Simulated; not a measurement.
# NaH/CaO: short-period superlattices, part 2 of 4

Wanted: band edges and complex bands along the stacking of NaH/CaO. The crystals are NaH rock salt(001) and CaO rock salt(001), on a common net of side 3.422 Å (+0.0 % and +0.2 % against typed lattice constants near PBE's). Layer spacings come from each crystal relaxed along the normal on that net, and the joins take the mean spacing. The stacks are then relaxed. The first steps treat the bulk crystals alone. LDA has lattice constants of its own, so the true strain differs.

LDA DFT, plane waves, PAW files (the session's first sound run).

So far, gap on path (eV): step 3 (band edges, strain -0.0001, crystal NaH rock salt(001)) 3.44.

## Step 4: Relaxing along the normal, strain 0.002, crystal CaO rock salt(001)

System of this step: CaO. The structure is tetragonal, space group I4/mmm (No. 139). The conventional cell has a = 3.422 Å, b = 3.422 Å, c = 4.823 Å, α = 90.00°, β = 90.00°, γ = 90.00°. Nearest to O lie 6 Ca at 2.41 to 2.42 Å. Nearest to Ca lie 6 O at 2.41 to 2.42 Å. Farther neighbours and most contacts between anions are not listed.

The crystal is held to the common net and relaxed along the normal.

Contents of input.yaml:

```yaml
crystal:
  lattice:
    - [3.422, 0.0, 0.0]
    - [0.0, 3.422, 0.0]
    - [0.0, 0.0, 4.8233928327]
  atoms:
    - { symbol: O, position: [0.0, 0.0, 0.0] }
    - { symbol: Ca, position: [0.5, 0.5, 0.0] }
    - { symbol: O, position: [0.5, 0.5, 0.5] }
    - { symbol: Ca, position: [0.0, 0.0, 0.5] }
kpoints:
  mp_grid: { grid: [8, 8, 6] }
scf:
  occupations: { method: fixed }
  max_iter: 120
hamiltonian:
  xc: lda
output: {}
relax:
  f_tol: 0.01
  max_steps: 40
  cell: { fix: [a, b, angles] }
```

On the command line:

```sh
dft run input.yaml --threads 4 --pin off --max-ram 10240MiB --backend cpu --events-out ev --progress --plain --runs-dir out
```

Numbers of over 12 decimals in the logs are rounded to 6 here.

The program printed:

```text
[...]
Crystal: 4 atoms, lattice volume = 56.482 Å³
Basis set: ecut = 420 eV, 1093 PW (Γ)
Bands: 20, of which v1, the nominal top of the filled ones, is band 16 counted from 1 (15 counted from 0)
Symmetry: 32 space group operations
[...]
k-points: 60 of 384
[...]
SCF iter   1: F=—  HF=-4663.193035 eV  |F-HF|=—  |Δ(HF+E_count)|=         —  Δρ=1.63e-2  dr2=1.47e-1  ethr=1.77e-3  ⟨swp⟩=4.0  Hψ=5290  notcnv=0  defer=85
[...]
SCF iter   6: F=-4663.154987 eV  HF=-4663.154987 eV  |F-HF|=2.35e-8  |Δ(HF+E_count)|=   7.85e-7  Δρ=9.11e-6  dr2=3.43e-8  ethr=3.13e-10  ⟨swp⟩=3.0  Hψ=4755  notcnv=0
SCF 1 converged in 6 iterations: F = -4663.154987 eV  dr2 = 3.43e-8
[...]
relax step   1: F+E_penalty+E_count = -4663.15498698 eV  Δ(F+E_penalty+E_count) = +0.000e0 eV  max|allowed force component| = 4.181e-29 eV/Å  Δτ_max = 0.0000 Å  P = -8.594 GPa  Ω = 56.482 Å³  fix = [a, b, alpha, beta, gamma]  reactions: a -8.730, b -8.730 GPa  (6 SCF iters, dr2 threshold 1.00e-7 eV, accepted)
Crystal: 4 atoms, lattice volume = 54.676 Å³
Basis set: ecut = 420 eV, 1067 PW (Γ)
[...]
SCF iter   1: F=—  HF=-4663.219501 eV  |F-HF|=—  |Δ(HF+E_count)|=         —  Δρ=3.85e-3  dr2=5.92e-3  ethr=1.70e-5  ⟨swp⟩=2.4  Hψ=6734  notcnv=0  defer=56
automatic band count: iteration 1 solves 19 bands in place of 20: the levels show a gap, and the empty bands left out lie too high to hold charge; the band table lists the bands solved (type scf.n_extra_bands for more)
[...]
SCF iter   2: F=—  HF=-4663.217292 eV  |F-HF|=—  |Δ(HF+E_count)|=   2.21e-3  Δρ=1.57e-3  dr2=9.83e-4  ethr=1.70e-5  ⟨swp⟩=3.0  Hψ=2164  notcnv=0  defer=59
[...]
SCF iter   6: F=-4663.216939 eV  HF=-4663.216939 eV  |F-HF|=1.63e-9  |Δ(HF+E_count)|=   8.63e-8  Δρ=2.95e-6  dr2=2.56e-9  ethr=1.09e-9  ⟨swp⟩=2.3  Hψ=3566  notcnv=0
SCF 2 converged in 6 iterations: F = -4663.216939 eV  dr2 = 2.56e-9
relax step   2: F+E_penalty+E_count = -4663.21693914 eV  Δ(F+E_penalty+E_count) = -6.195e-2 eV  max|allowed force component| = 6.212e-30 eV/Å  Δτ_max = 0.0000 Å  P = -4.958 GPa  Ω = 54.676 Å³  energy of the carried Pulay correction = +6.732e-3 eV  fix = [a, b, alpha, beta, gamma]  reactions: a -6.948, b -6.948 GPa  (6 SCF iters, dr2 threshold 4.00e-7 eV, accepted)
Crystal: 4 atoms, lattice volume = 54.436 Å³
[...]
SCF iter   4: F=-4663.218410 eV  HF=-4663.218410 eV  |F-HF|=3.73e-8  |Δ(HF+E_count)|=   7.16e-6  Δρ=2.79e-5  dr2=1.70e-7  ethr=1.25e-9  ⟨swp⟩=3.2  Hψ=4799  notcnv=0
SCF 3 converged in 4 iterations: F = -4663.218410 eV  dr2 = 1.70e-7
relax step   3: F+E_penalty+E_count = -4663.21840977 eV  Δ(F+E_penalty+E_count) = -1.471e-3 eV  max|allowed force component| = 5.177e-30 eV/Å  Δτ_max = 0.0000 Å  P = -4.381 GPa  Ω = 54.436 Å³  energy of the carried Pulay correction = +7.645e-3 eV  fix = [a, b, alpha, beta, gamma]  reactions: a -6.693, b -6.693 GPa  (4 SCF iters, dr2 threshold 4.00e-7 eV, accepted)
[...]
relax step   4: F+E_penalty+E_count = -4663.21826837 eV  Δ(F+E_penalty+E_count) = +1.414e-4 eV  max|allowed force component| = 4.092e-30 eV/Å  Δτ_max = 0.0000 Å  P = -4.495 GPa  Ω = 54.482 Å³  energy of the carried Pulay correction = +7.468e-3 eV  fix = [a, b, alpha, beta, gamma]  reactions: a -6.743, b -6.743 GPa  (4 SCF iters, dr2 threshold 1.49e-7 eV, accepted)
[...]
relax step   5: F+E_penalty+E_count = -4663.21285937 eV  Δ(F+E_penalty+E_count) = +5.409e-3 eV  max|allowed force component| = 7.050e-30 eV/Å  Δτ_max = 0.0000 Å  P = -4.666 GPa  Ω = 54.482 Å³  fix = [a, b, alpha, beta, gamma]  reactions: a -6.852, b -6.852 GPa  stress off target by 2.92e-1 GPa on what of the cell is left free  SCF on the basis re-selected at this cell (its energy is not comparable with the rows above)  (6 SCF iters)
[...]
relax step   6: F+E_penalty+E_count = -4663.21312370 eV  Δ(F+E_penalty+E_count) = -2.643e-4 eV  max|allowed force component| = 2.219e-29 eV/Å  Δτ_max = 0.0000 Å  P = -4.528 GPa  Ω = 54.426 Å³  energy of the carried Pulay correction = +2.135e-4 eV  fix = [a, b, alpha, beta, gamma]  reactions: a -6.794, b -6.794 GPa  (4 SCF iters, dr2 threshold 2.13e-7 eV, accepted)
[...]
SCF iter   1: F=—  HF=-4663.212910 eV  |F-HF|=—  |Δ(HF+E_count)|=         —  Δρ=1.24e-5  dr2=2.41e-8  ethr=1.10e-6  ⟨swp⟩=2.5  Hψ=8133  notcnv=0  defer=114
eigensolver tolerance schedule: the retry pair's looser diagonalisation over-reported the residual by 14634.04 of it (diagonalisation noise at an unbounded share of the residual, at the tolerance the schedule requests for it); recorded, not acted on — ethr = c·dr2/N_el stays at c = 1.0e-1
[...]
SCF iter   2: F=—  HF=-4663.212910 eV  |F-HF|=—  |Δ(HF+E_count)|=   4.70e-8  Δρ=6.90e-6  dr2=1.96e-8  ethr=7.55e-11  ⟨swp⟩=2.9  Hψ=2406  notcnv=0  defer=71
[...]
SCF iter   5: F=-4663.212910 eV  HF=-4663.212910 eV  |F-HF|=1.82e-12  |Δ(HF+E_count)|=  3.82e-11  Δρ=1.68e-7  dr2=3.75e-12  ethr=1.00e-12  ⟨swp⟩=4.0  Hψ=3685  notcnv=0
SCF 7 converged in 5 iterations: F = -4663.212910 eV  dr2 = 3.75e-12
relax step   7: F+E_penalty+E_count = -4663.21291029 eV  Δ(F+E_penalty+E_count) = +2.134e-4 eV  max|allowed force component| = 1.381e-29 eV/Å  Δτ_max = 0.0000 Å  P = -4.532 GPa  Ω = 54.426 Å³  fix = [a, b, alpha, beta, gamma]  reactions: a -6.796, b -6.796 GPa  stress off target by 5.76e-3 GPa on what of the cell is left free  SCF on the basis re-selected at this cell (its energy is not comparable with the rows above)  (5 SCF iters)
[...]
SCF converged after 5 iterations
Free energy (F): -4663.212910 eV
[...]
Internal energy: -4663.212910 eV  (E = F + TS)
E sigma→0 (E₀):  -4663.212910 eV
Fermi energy:    7.585284 eV
[...]
--- Stress (GPa, compression-positive) ---
       -6.795537       0.000000       0.000000
        0.000000      -6.795537       0.000000
        0.000000       0.000000      -0.005757
  P = ⅓ Tr σ = -4.5323 GPa (-45.323 kbar)
--- Relaxed structure (5 steps of the walk, 5 accepted, 2 SCFs on fresh bases) ---
[...]
cell:  # Å, volume = 54.4263 Å³
    - [3.422, 0, 0.0]
    - [0, 3.422, 0.0]
    - [0.0, 0.0, 4.647814]
  atoms:
    - { symbol: O, position: [0, 0, 0.0] }
    - { symbol: Ca, position: [0.500000, 0.500000, 0.0] }
    - { symbol: O, position: [0.500000, 0.500000, 0.500000] }
    - { symbol: Ca, position: [0, 0, 0.500000] }
```

It took 5 s on 4 threads of Arm Neoverse V1, shared host; peak memory 0.35 GiB; 18 s of CPU time.

Relaxation path:

```csv
step,energy less that of the first step (eV),largest force component (eV/Å),pressure (GPa),volume (Å³)
1,0.0000,0.0000,-8.59,56.48
2,-0.0620,0.0000,-4.96,54.68
3,-0.0634,0.0000,-4.38,54.44
4,-0.0633,0.0000,-4.49,54.48
5*,-0.0579,0.0000,-4.67,54.48
6,-0.0581,0.0000,-4.53,54.43
7*,-0.0579,0.0000,-4.53,54.43
```

Relaxation steps marked * repeat the geometry before them on a plane-wave basis chosen anew for their cell, so energy and pressure can jump there.

The run keeps the 32 symmetry operations that it works with, so distortions that break them were not tested.

```csv
"conventional cell, symmetrised",before,after,change
a (Å),3.422,3.422,+0.0 %
b (Å),3.422,3.422,+0.0 %
c (Å),4.823,4.648,-3.6 %
volume (Å³/atom),14.12,13.61,-3.6 %
```

The relaxed structure:

```cif
data_structure
_symmetry_space_group_name_H-M 'P 1'
_symmetry_Int_Tables_number 1
_cell_length_a 3.4220
_cell_length_b 3.4220
_cell_length_c 4.6478
_cell_angle_alpha 90.000
_cell_angle_beta 90.000
_cell_angle_gamma 90.000
_cell_volume 54.43
loop_
_atom_site_label
_atom_site_type_symbol
_atom_site_fract_x
_atom_site_fract_y
_atom_site_fract_z
_atom_site_occupancy
O1 O 0.00000 0.00000 0.00000 1
Ca2 Ca 0.50000 0.50000 0.00000 1
O3 O 0.50000 0.50000 0.50000 1
Ca4 Ca 0.00000 0.00000 0.50000 1
```

Numbers from this step:

| Quantity | Value |
| --- | --- |
| free energy | -4663.2129 eV |
| Fermi energy | 7.585 eV |
| pressure | -4.532 GPa |

The cell shrank by 3.6 % in volume.

## Step 5: The bulk crystal and its band edges, strain 0.002, crystal CaO rock salt(001)

The band edges of the next crystal.

Edit input.yaml of step 4 so:

```diff
@@ -4,3 +4,3 @@
     - [0.0, 3.422, 0.0]
-    - [0.0, 0.0, 4.8233928327]
+    - [0.0, 0.0, 4.6478136147]
   atoms:
@@ -12,2 +12,3 @@
   mp_grid: { grid: [8, 8, 6] }
+  band_path: { path: [VBM, CBM], npoints: 24 }
 scf:
@@ -17,6 +18,7 @@
   xc: lda
-output: {}
-relax:
-  f_tol: 0.01
-  max_steps: 40
-  cell: { fix: [a, b, angles] }
+output:
+  eigenvalues: true
+checkpoint:
+  write: CaO.run
+  compress: false
+  write_wavefunctions: false
```

The program printed:

```text
[...]
Crystal: 4 atoms, lattice volume = 54.426 Å³
Basis set: ecut = 420 eV, 1067 PW (Γ)
Bands: 20, of which v1, the nominal top of the filled ones, is band 16 counted from 1 (15 counted from 0)
Symmetry: 32 space group operations
[...]
k-points: 60 of 384
[...]
SCF iter   1: F=—  HF=-4663.251404 eV  |F-HF|=—  |Δ(HF+E_count)|=         —  Δρ=1.68e-2  dr2=1.48e-1  ethr=1.77e-3  ⟨swp⟩=4.0  Hψ=5353  notcnv=0  defer=85
[...]
SCF iter   6: F=-4663.212910 eV  HF=-4663.212910 eV  |F-HF|=1.11e-8  |Δ(HF+E_count)|=   5.75e-7  Δρ=7.61e-6  dr2=2.02e-8  ethr=3.13e-10  ⟨swp⟩=4.5  Hψ=5491  notcnv=0
SCF 1 converged in 6 iterations: F = -4663.212910 eV  dr2 = 2.02e-8
[...]
SCF converged after 6 iterations
Free energy (F): -4663.212910 eV
[...]
Internal energy: -4663.212910 eV  (E = F + TS)
E sigma→0 (E₀):  -4663.212910 eV
Fermi energy:    7.585192 eV
[...]
--- Band table (eV; the first three rows and the last of 60) ---
  k-point 0: bands = [... 12 lower, 7.0614, 7.4692, 7.4692, 7.5852, 10.8977, 12.1739, 13.5974, 13.5974]
  k-point 1: bands = [... 12 lower, 7.0547, 7.0940, 7.3941, 7.3941, 11.0396, 12.4955, 13.5775, 13.9055]
  k-point 2: bands = [... 12 lower, 7.0556, 7.0556, 7.2378, 7.2378, 11.4535, 12.8728, 13.1399, 14.7008]
  k-point 59: bands = [... 12 lower, 6.3439, 6.3439, 6.3439, 6.3439, 13.9857, 13.9857, 13.9857, 13.9857]
```

Run time: 1.9 s. Hardware: 4 threads; peak memory 0.33 GiB.

Numbers from this step:

```yaml
gap_on_the_k_mesh: 3.313 eV
gap_on_path: 3.313 eV, by band count; negative where bands overlap
edge_places_on_path: 0, 0 1/A along the path
```

Levels at VBM (eV): -1.21, -0.52, -0.52, -0.12, -0.12, 0.00, 3.31, 4.59, 6.01, 6.01.

The searched edges give 3.31 eV, as on the mesh.

## Step 6: Relaxation, stack NaH 2 / CaO 4, atomic layers of each crystal 2×4

System of this step: NaH (2) / CaO (4). The cell holds 12 atoms: 2 H, 2 Na, 4 O and 4 Ca. Cell: a = 3.422 Å, b = 3.422 Å, c = 13.916 Å, α = 90.0°, β = 90.0°, γ = 90.0°. Regions: 0: NaH, 4 atoms (2 H and 2 Na); 1: CaO, 8 atoms (4 O and 4 Ca). The structure's axis is c.

The stack is relaxed at a fixed cell, since the spacings at the joins were only estimated. The total length stays as laid.

Contents of input.yaml:

```yaml
crystal:
  lattice:
    - [3.422, 0.0, 0.0]
    - [0.0, 3.422, 0.0]
    - [0.0, 0.0, 13.9155475695]
  atoms:
    - { symbol: H, position: [0.0, 0.0, 0.0] }
    - { symbol: Na, position: [0.5, 0.5, 0.0] }
    - { symbol: H, position: [0.5, 0.5, 0.1659985106] }
    - { symbol: Na, position: [0.0, 0.0, 0.1659985106] }
    - { symbol: O, position: [0.0, 0.0, 0.3324981382] }
    - { symbol: Ca, position: [0.5, 0.5, 0.3324981382] }
    - { symbol: O, position: [0.5, 0.5, 0.4994988829] }
    - { symbol: Ca, position: [0.0, 0.0, 0.4994988829] }
    - { symbol: O, position: [0.0, 0.0, 0.6664996276] }
    - { symbol: Ca, position: [0.5, 0.5, 0.6664996276] }
    - { symbol: O, position: [0.5, 0.5, 0.8335003724] }
    - { symbol: Ca, position: [0.0, 0.0, 0.8335003724] }
kpoints:
  mp_grid: { grid: [8, 8, 2] }
scf:
  occupations: { method: fixed }
  max_iter: 120
hamiltonian:
  xc: lda
output:
  eigenvalues: false
  forces: true
relax:
  f_tol: 0.02
  max_steps: 40
```

The program printed:

```text
settings of this run that can trade accuracy for cost: output.eigenvalues: false. Do not mix this run's numbers with those of runs without the same settings; the input reference describes each key
[...]
Crystal: 12 atoms, lattice volume = 162.952 Å³
Basis set: ecut = 420 eV, 3195 PW (Γ)
Bands: 54, of which v1, the nominal top of the filled ones, is band 42 counted from 1 (41 counted from 0)
Symmetry: 16 space group operations
[...]
k-points: 30 of 128
[...]
SCF iter   1: F=—  HF=-12291.573254 eV  |F-HF|=—  |Δ(HF+E_count)|=         —  Δρ=1.52e-2  dr2=4.13e-1  ethr=1.77e-3  ⟨swp⟩=5.3  Hψ=6142  notcnv=0  defer=271
[...]
SCF iter   7: F=-12291.450200 eV  HF=-12291.450200 eV  |F-HF|=6.91e-9  |Δ(HF+E_count)|=   1.79e-6  Δρ=2.55e-5  dr2=8.92e-7  ethr=1.19e-8  ⟨swp⟩=3.9  Hψ=4278  notcnv=0
SCF 1 converged in 7 iterations: F = -12291.450200 eV  dr2 = 8.92e-7
[...]
relax step   1: F+E_penalty+E_count = -12291.45020021 eV  Δ(F+E_penalty+E_count) = +0.000e0 eV  max|allowed force component| = 1.859e-1 eV/Å  Δτ_max = 0.0000 Å  (7 SCF iters, dr2 threshold 1.00e-5 eV, accepted)
[...]
SCF iter   6: F=-12291.434943 eV  HF=-12291.434944 eV  |F-HF|=1.22e-6  |Δ(HF+E_count)|=   7.51e-8  Δρ=3.27e-5  dr2=1.60e-6  ethr=2.57e-9  ⟨swp⟩=4.0  Hψ=4487  notcnv=0
SCF 2 converged in 6 iterations: F = -12291.434943 eV  dr2 = 1.60e-6
relax step   2: F+E_penalty+E_count = -12291.43494326 eV  Δ(F+E_penalty+E_count) = +1.526e-2 eV  max|allowed force component| = 2.880e-1 eV/Å  Δτ_max = 0.1001 Å  (6 SCF iters, dr2 threshold 2.16e-6 eV, rejected (line search))
SCF iter   1: F=—  HF=-12291.467094 eV  |F-HF|=—  |Δ(HF+E_count)|=         —  Δρ=3.01e-3  dr2=2.28e-2  ethr=2.84e-4  ⟨swp⟩=3.4  Hψ=2527  notcnv=0  defer=118
[...]
SCF iter   7: F=-12291.459654 eV  HF=-12291.459654 eV  |F-HF|=3.09e-8  |Δ(HF+E_count)|=   6.49e-8  Δρ=5.98e-6  dr2=5.75e-8  ethr=1.19e-10  ⟨swp⟩=3.0  Hψ=5168  notcnv=0
SCF 3 converged in 7 iterations: F = -12291.459654 eV  dr2 = 5.75e-8
relax step   3: F+E_penalty+E_count = -12291.45965396 eV  Δ(F+E_penalty+E_count) = -9.454e-3 eV  max|allowed force component| = 9.468e-2 eV/Å  Δτ_max = 0.0262 Å  (7 SCF iters, accepted)
[...]
relax step   4: F+E_penalty+E_count = -12291.45991873 eV  Δ(F+E_penalty+E_count) = -2.648e-4 eV  max|allowed force component| = 7.672e-2 eV/Å  Δτ_max = 0.0169 Å  (5 SCF iters, dr2 threshold 5.60e-7 eV, accepted)
[...]
relax step   5: F+E_penalty+E_count = -12291.46098667 eV  Δ(F+E_penalty+E_count) = -1.068e-3 eV  max|allowed force component| = 3.673e-3 eV/Å  Δτ_max = 0.0053 Å  (5 SCF iters, dr2 threshold 1.53e-6 eV, accepted)
[...]
SCF iter   2: F=-12291.460987 eV  HF=-12291.460987 eV  |F-HF|=2.06e-8  |Δ(HF+E_count)|=   2.23e-8  Δρ=5.59e-6  dr2=6.39e-8  ethr=1.19e-10  ⟨swp⟩=2.1  Hψ=4481  notcnv=0
SCF 6 converged in 2 iterations: F = -12291.460987 eV  dr2 = 6.39e-8
relax step   6: F+E_penalty+E_count = -12291.46098669 eV  Δ(F+E_penalty+E_count) = -2.278e-8 eV  max|allowed force component| = 3.650e-3 eV/Å  Δτ_max = 0.0000 Å  (2 SCF iters, accepted)
SCF converged after 2 iterations
Free energy (F): -12291.460987 eV
[...]
Internal energy: -12291.460987 eV  (E = F + TS)
E sigma→0 (E₀):  -12291.460987 eV
Fermi energy:    5.373407 eV
[...]
--- Forces (eV/Å), atoms counted from 1 ---
  atom   1  H      0.00000000     0.00000000     0.00069841
  atom   2  Na    -0.00000000     0.00000000    -0.00312864
  atom   3  H      0.00000000     0.00000000    -0.00069841
  atom   4  Na    -0.00000000     0.00000000     0.00312864
  atom   5  O      0.00000000     0.00000000    -0.00066930
  atom   6  Ca     0.00000000     0.00000000    -0.00274820
  atom   7  O      0.00000000     0.00000000    -0.00229175
  atom   8  Ca    -0.00000000    -0.00000000     0.00364955
  atom   9  O      0.00000000     0.00000000     0.00229175
  atom  10  Ca     0.00000000     0.00000000    -0.00364955
  atom  11  O      0.00000000     0.00000000     0.00066930
  atom  12  Ca     0.00000000     0.00000000     0.00274820
  max |Σ_I F_I| component: 2.33e-25 eV/Å
--- Relaxed structure (6 steps of the walk, 5 accepted, 0 SCFs on fresh bases) ---
  F+E_penalty+E_count = -12291.46098669 eV   max|allowed force component| = 3.650e-3 eV/Å
  atoms:
    - { symbol: H, position: [0, 0, 0.00176149] }
    - { symbol: Na, position: [0.5, 0.5, -0.000678761] }
    - { symbol: H, position: [0.5, 0.5, 0.164237] }
    - { symbol: Na, position: [0, 0, 0.166677] }
    - { symbol: O, position: [0, 0, 0.334380] }
    - { symbol: Ca, position: [0.5, 0.5, 0.334188] }
    - { symbol: O, position: [0.5, 0.5, 0.499121] }
    - { symbol: Ca, position: [0, 0, 0.499455] }
    - { symbol: O, position: [0, 0, 0.666877] }
    - { symbol: Ca, position: [0.5, 0.5, 0.666543] }
    - { symbol: O, position: [0.5, 0.5, 0.831619] }
    - { symbol: Ca, position: [0, 0, 0.831811] }
[...]
```

The job ended after 13 s (4 threads; peak memory 0.58 GiB; 52 s of CPU time).

Relaxation path:

```csv
step,energy less that of the first step (eV),largest force component (eV/Å)
1,0.0000,0.1859
2,0.0153,0.2880
3,-0.0095,0.0947
4,-0.0097,0.0767
5,-0.0108,0.0037
6,-0.0108,0.0037
```

Relaxation step 2 was tried and not accepted.

Forces are held to the 16 operations that the run works with; a distortion that breaks them can't arise in this run.

The atoms that moved most (Å):

```csv
atom,dx,dy,dz,length
O11,0.000,0.000,-0.026,0.026
O5,0.000,0.000,0.026,0.026
H3,0.000,0.000,-0.025,0.025
H1,0.000,0.000,0.025,0.025
Ca12,0.000,0.000,-0.024,0.024
Ca6,0.000,0.000,0.024,0.024
Na2,0.000,0.000,-0.009,0.009
Na4,0.000,0.000,0.009,0.009
```

The relaxed structure:

```cif
data_structure
_symmetry_space_group_name_H-M 'P 1'
_symmetry_Int_Tables_number 1
_cell_length_a 3.4220
_cell_length_b 3.4220
_cell_length_c 13.9155
_cell_angle_alpha 90.000
_cell_angle_beta 90.000
_cell_angle_gamma 90.000
_cell_volume 162.95
loop_
_atom_site_label
_atom_site_type_symbol
_atom_site_fract_x
_atom_site_fract_y
_atom_site_fract_z
_atom_site_occupancy
H1 H 0.00000 0.00000 0.00176 1
Na2 Na 0.50000 0.50000 0.99932 1
H3 H 0.50000 0.50000 0.16424 1
Na4 Na 0.00000 0.00000 0.16668 1
O5 O 0.00000 0.00000 0.33438 1
Ca6 Ca 0.50000 0.50000 0.33419 1
O7 O 0.50000 0.50000 0.49912 1
Ca8 Ca 0.00000 0.00000 0.49946 1
O9 O 0.00000 0.00000 0.66688 1
Ca10 Ca 0.50000 0.50000 0.66654 1
O11 O 0.50000 0.50000 0.83162 1
Ca12 Ca 0.00000 0.00000 0.83181 1
```

Numbers from this step:

```yaml
free_energy: -12291.4610 eV
fermi_energy: 5.373 eV
```

The largest force component on a free atom ends at 0.0036 eV/Å.

(Part 2 of 4 ends here.)

[Logs are printed without paths, hosts, clocks, repeated set-up lines and the standing remarks that a program may print on its own settings, such as how far it seeks lower states.]

[Hosts, paths, dates, database ids (printed as entryN), source tags and the programs' standing remarks are cut or masked in the printed files.]
